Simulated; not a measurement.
# Phonon-limited resistivity of HfZr2 in the C11b ordering, part 3 of 5

Question: is the lattice of HfZr2 in the C11b ordering stable, and if so, what are its coupling constant and resistivity?

DFT PBE, scalar-relativistic, plane waves, PAW.

So far. Step 3 (Relaxing tightly for phonons): The largest force is now 1.8e-4 eV/Å and the largest stress component 0.0020 GPa, small enough for phonons. Step 4 (Phonons by linear response: q 2×2×2, k 6×6×6): Among the solved wavevectors the lowest mode, translations apart, is 43.2 cm⁻¹, so these are real on this k mesh. The relaxed cell has a = 3.192, c = 13.531 Å (conventional setting).

The structure was built from a prototype and need not be the compound's stable phase.

## (5) Coupling and resistivity: q 2×2×2, k 6×6×6, scattering 8×8×8

The cheapest meshes give a first estimate and the cost of a run.

File input.yaml:

```yaml
crystal:
  lattice:
    - [3.1924581659, 0.0, 1.4854e-06]
    - [0.0, 3.1924581659, 1.4854e-06]
    - [1.596225935, 1.596225935, 6.7656109961]
  atoms:
    - { symbol: Hf, position: [0.0, 0.0, 0.0] }
    - { symbol: Zr, position: [0.6642584698, 0.6642584698, 0.6714830604] }
    - { symbol: Zr, position: [0.3357415302, 0.3357415302, 0.3285169396] }
kpoints:
  mp_grid: { grid: [6, 6, 6] }
hamiltonian:
  xc: pbe
scf:
  occupations: { method: methfessel_paxton, width: 0.2 }
output:
  eigenvalues: true
phonons:
  method: dfpt
  qmesh: [2, 2, 2]
  temperatures: { t_max: 1000, t_step: 50 }
  qpath:
    path:
      - [[0.0, 0.0, 0.0], [0.5, 0.5, 0.5], [0.5, 0.5, 0.75], [0.5, 0.0, 0.5], [0.0, 0.0, 0.0], [0.0, 0.0, 0.5], [0.47216786, 0.0, 0.73608393]]
      - [[0.52783214, 0.0, 0.26391607], [0.0, 0.0, 0.0]]
      - [[0.5, 0.5, 0.5], [0.52783214, 0.47216786, 0.5]]
      - [[0.47216786, 0.47216786, 0.97216786], [0.0, 0.0, 0.5]]
    npoints: 10
  electrical_resistivity:
    mesh: [8, 8, 8]
    temperatures: [20.0, 50.0, 77.0, 100.0, 150.0, 200.0, 300.0, 400.0, 600.0, 800.0]
  electron_occupations: "off"
```

Launch:

```bash
> dft run input.yaml --threads 4 --pin off --max-ram 8192MiB --backend cpu --events-out ev --progress --plain --runs-dir out
```

Numbers of over 12 decimals in the logs are rounded to 6 here.

Log:

```text
[...]
Crystal: 3 atoms, lattice volume = 68.954 Å³
Basis set: ecut = 420 eV, 1347 PW (Γ), exchange–correlation on 48×48×96 points (8 copies of the dense FFT grid, shifted against one another)
Bands: 30, of which v1, the nominal top of the filled ones, is band 25 counted from 1 (24 counted from 0)
Symmetry: 16 space group operations
k-points: 68 of 216 (irreducible under 4 space group operations)
[...]
SCF iter   1: F=—  HF=-24088.881109 eV  |F-HF|=—  |Δ(HF+E_count)|=         —  Δρ=3.10e-3  dr2=5.76e-3  ethr=1.77e-3  ⟨swp⟩=3.1  Hψ=6363  notcnv=0
[...]
SCF iter   9: F=-24088.881923 eV  HF=-24088.881923 eV  |F-HF|=0.00e0  |Δ(HF+E_count)|=    0.00e0  S|Δr|=    0.00e0  Δρ=5.67e-8  dr2=2.21e-12  ethr=1.00e-12  ⟨swp⟩=6.1  Hψ=9269  notcnv=0
SCF 1 converged in 9 iterations: F = -24088.881923 eV  dr2 = 2.21e-12
[...]
Symmetry: 4 space group operations
k-points: 68 of 216
[...]
SCF iter   2: F=-24088.881923 eV  HF=-24088.881923 eV  |F-HF|=3.64e-12  |Δ(HF+E_count)|=  2.58e-10  S|Δr|=    0.00e0  Δρ=7.66e-8  dr2=3.21e-12  ethr=1.00e-12  ⟨swp⟩=3.2  Hψ=8590  notcnv=0
SCF 2 converged in 2 iterations: F = -24088.881923 eV  dr2 = 3.21e-12
[...]
k-points: 30 of 216
SCF iter   1: F=—  HF=-24088.881122 eV  |F-HF|=—  |Δ(HF+E_count)|=         —  Δρ=3.10e-3  dr2=5.76e-3  ethr=1.77e-3  ⟨swp⟩=3.1  Hψ=2810  notcnv=0
[...]
SCF iter   9: F=-24088.881923 eV  HF=-24088.881923 eV  |F-HF|=1.09e-11  |Δ(HF+E_count)|=  3.64e-12  S|Δr|=    0.00e0  Δρ=5.87e-8  dr2=2.57e-12  ethr=1.00e-12  ⟨swp⟩=3.7  Hψ=2122  notcnv=0
SCF 3 converged in 9 iterations: F = -24088.881923 eV  dr2 = 2.57e-12
[...]
SCF converged after 9 iterations
[...]
Free energy (F): -24088.881923 eV
[...]
Internal energy: -24088.873956 eV  (E = F + TS)
E sigma→0 (E₀):  -24088.879931 eV
Entropy (-TS):   -0.007966 eV (-2.655 meV/atom)
Fermi energy:    15.757802 eV
[...]
--- Band table (eV; the first three rows and the last of 68) ---
  k-point 0: bands = [... 21 lower, 12.9120, 14.1814, 14.2563, 16.8343, 16.8856, 16.8856, 16.9177, 17.1280, ... 1 higher]
  k-point 1: bands = [... 21 lower, 12.8923, 13.8857, 14.6637, 16.7615, 16.8772, 16.9653, 16.9653, 17.5955, ... 1 higher]
  k-point 2: bands = [... 21 lower, 12.8065, 13.6824, 15.1871, 16.3553, 17.2024, 17.2024, 17.3000, 18.1557, ... 1 higher]
  k-point 67: bands = [... 21 lower, 13.6205, 13.6270, 14.3864, 14.4828, 16.3940, 16.8113, 18.6034, 18.9524, ... 1 higher]
[...]
ASR residual: 1.495e-5 → 0.000e0 eV/Å²; symmetrization residual: 5.475e-8 eV/Å²
[...]
ASR residual per site (eV/Å²): 1.41e-5 1.49e-5 1.49e-5
  Γ frequencies (cm⁻¹): 0.00 0.00 0.00 96.36 96.36 101.98 101.98 131.10 148.53
--- Phonons (arbitrary-q DFPT): 6 irreducible q on the 2×2×2 mesh ---
[...]
interpolated dispersion: 94 rows × 9 modes
[...]
--- Electrical resistivity: potentials and phonons of a 2×2×2 supercell ---
  scattering by harmonic phonons alone, with no dipole-dipole term; scattering by other electrons, impurities, surfaces and spin disorder is left out, and so is spin–orbit coupling
  the resistivity is that of a variational response, whose dependence on the energy is improved iteratively
  at the Fermi level of each mesh (of a tensor a third of its trace):
           mesh   spin    states/(eV spin)  plasma energy (eV)         λ      λ_tr    ħω_log (meV)
          8×8×8                     2.2365              5.8015    1.2264    1.1996          10.469
          4×4×4                     2.0433              4.8467    1.1702    1.1480          10.225
  resistivity on the deck's mesh, µΩ·cm:
     T (K)       trace/3  mesh converged            xx            yy            zz    lowest order   relaxation time
     20.00     2.5012e-1              no     2.1549e-1     2.1549e-1     3.1938e-1       4.1030e-1         2.7928e-1
     50.00      3.7318e0              no      3.3668e0      3.3668e0      4.4618e0        4.2201e0          3.8952e0
     77.00      8.3100e0              no      7.5751e0      7.5751e0      9.7798e0        8.6959e0          8.5996e0
    100.00      1.2153e1              no      1.1113e1      1.1113e1      1.4234e1        1.2465e1          1.2548e1
    150.00      2.0106e1              no      1.8427e1      1.8427e1      2.3463e1        2.0388e1          2.0726e1
    200.00      2.7802e1              no      2.5504e1      2.5504e1      3.2399e1        2.8136e1          2.8646e1
    300.00      4.3044e1              no      3.9524e1      3.9524e1      5.0083e1        4.3554e1          4.4334e1
    400.00      5.8298e1              no      5.3566e1      5.3566e1      6.7762e1        5.9024e1          6.0038e1
    600.00      8.8866e1              no      8.1721e1      8.1721e1      1.0315e2        9.0057e1          9.1512e1
    800.00      1.1939e2              no      1.0985e2      1.0985e2      1.3848e2        1.2111e2          1.2293e2
  mean free path at 20 K (of a tensor a third of its trace): 389 nm by what each carries, 282 by the Fermi surface alone
  Hall coefficient in a weak field at 20 K (a third of the trace): -9.560e-11 m³/C (how far it moves between the two finest meshes is not known); by each state's relaxation time: -1.143e-10 m³/C; by a constant relaxation time: -8.865e-11 m³/C
[...]
the resistivity times a path that all electrons share, by the Fermi surface of the deck's mesh alone (a third of the trace): 6.971e-16 Ω·m²
  not converged in the mesh (λ; λ_tr; the resistivity at 20 K by 116.74 %; the resistivity at 50 K by 100.90 %; the resistivity at 77 K by 99.27 %; the resistivity at 100 K by 98.68 %; the resistivity at 150 K by 97.48 %; the resistivity at 200 K by 96.22 %; the resistivity at 300 K by 93.88 %; the resistivity at 400 K by 92.62 %; the resistivity at 600 K by 92.55 %; the resistivity at 800 K by 92.86 %): between neig [...]
  vibrations of 8 cells: unjudged by the run; compare a larger repeat
  the changes of the potential over all sites missed a rigid shift's by 0.00 % (the site terms' by 0.02 %)
  between the force constants' wavevectors the phonons are obtained by Fourier interpolation alone: phonons.electron_occupations is off
```

The job ended after 4.8 min (4 threads of Arm Neoverse V1, shared host; peak memory 1.1 GiB; 18 min of CPU time).

This step gave:

```
resistivity at 300 K                 : 43.04 μΩ cm, mean of the axes
coupling constant λ                  : 1.226
density of states at the Fermi level : 2.237 states/eV a spin and cell
log mean phonon energy ħω_log        : 10.47 meV
transport coupling constant λ_tr     : 1.206, 1.206, 1.187 (xx, yy, zz)
Drude plasma energy                  : 6.025, 6.025, 5.327 eV (xx, yy, zz)
resistivity times mean free path     : 6.296, 6.296, 8.322 × 10⁻¹⁶ Ω m² (xx, yy, zz)
second-moment phonon energy ħω₂      : 12.18 meV, from the broadened α²F curve
```

Some points of the scattering mesh along the symmetry lines, up to three branches each (those of largest λ), at most 39 rows; the frequencies are those of the scattering step, which can differ from the solved and plainly interpolated ones; single rows converge slowly. Mode couplings:

```csv
q1,q2,q3,branch,ħω (meV),λ_q,half width (meV)
0.5,0.5,0.5,6,16.26,0.102,0.19
0.5,0.5,0.5,7,16.77,0.151,0.299
0.5,0.5,0.5,8,17.84,0.133,0.298
0.5,0,0.5,2,6.26,0.278,0.0766
0.5,0,0.5,3,7.87,0.259,0.112
0.5,0,0.5,8,15.44,0.25,0.419
0.125,0,0.125,1,1.3,0.959,0.0114
0.125,0,0.125,6,12.3,0.118,0.126
0.125,0,0.125,7,12.65,0.128,0.144
0,0,0.375,1,4.52,0.152,0.0219
0,0,0.375,2,4.52,0.152,0.0219
0,0,0.375,6,12.4,0.103,0.111
0,0,0.5,1,5.36,0.167,0.0336
0,0,0.5,2,5.36,0.167,0.0336
0,0,0.5,6,12.33,0.119,0.127
```

Some states were left unconverged by the eigensolver. By its own test the run is not converged in the mesh. λ = 1.23 and 43.0 μΩ cm at 300 K. The run's own test puts 94 % between its two finest meshes on the component of the resistivity at 300 K that moves most, so it is not converged.

(Part 3 of 5 ends here.)

[Logs are printed without paths, hosts, clocks, repeated set-up lines and the standing remarks that a program may print on its own settings, such as how far it seeks lower states.]

[Hosts, paths, dates, database ids (printed as entryN), source tags and the programs' standing remarks are cut or masked in the printed files.]
